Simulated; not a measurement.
Consider Te2Ru (1T sheet).

The cell holds 3 atoms: 1 Ru and 2 Te. Cell: a = 3.646 Å, b = 3.646 Å, c = 30.489 Å, α = 90.0°, β = 90.0°, γ = 120.0°. Vacuum lies along c.

```xyz
3
Lattice="-2.5784 0.0000 -2.5784 0.0000 2.5784 2.5784 17.6026 17.6026 -17.6026" Properties=species:S:1:pos:R:3
Ru    5.5842    5.5842   -5.5842
Te    5.6417    8.2201   -5.6417
Te    2.9483    5.5267   -5.5267
```

The structure was relaxed with PBEsol. The structure was generated from a model, not taken from a measurement. The runs that relaxed it are not among those shown. The program's search for lower electronic states was switched off, so nothing shows that the state found is the lowest. Spin-orbit coupling is left out unless a run names it. PAW set soft_2, made with PBE.

A constrained-RPA run (non-magnetic PBEsol; Ru t2g + anion p, bands v8 to c1, 6×6×1 mesh, medium accuracy) builds 9 functions on bands 7.0 eV wide, with 16.0 electrons in the window. The bare on-site interaction is 14.5 eV and the bare J 0.57 eV.

What U and J survive the screening?

On the Ru t2g shell, U = 3.32 eV (23 % of the bare value), U′ = 2.49 eV, J = 0.40 eV.

The parent state is non-magnetic and the interaction static (zero frequency); U depends on the window and the orbitals, so it belongs to this model alone. A window that holds the anion p bands defines a model with explicit ligands; its U belongs to that model and is not the U of DFT+U.

The run (SCF and constrained RPA, PBEsol, Te2Ru, 3 atoms, k-mesh 6×6×1, cutoff 420 eV, screening k-mesh 6×6×1) took 12 min on 4 threads of Arm Neoverse V1, shared host.

[Paths, hosts, dates, memory and timing lines, banners, echoed tables and standing remarks are left out of the program output.]

[Logs are printed without paths, hosts, clocks, repeated set-up lines and the standing remarks that a program may print on its own settings, such as how far it seeks lower states.]

[Runs of the session that timed out or met a known fault of the program may be left out.]

[Hosts, paths, dates, database ids (printed as entryN), source tags and the programs' standing remarks are cut or masked in the printed files.]
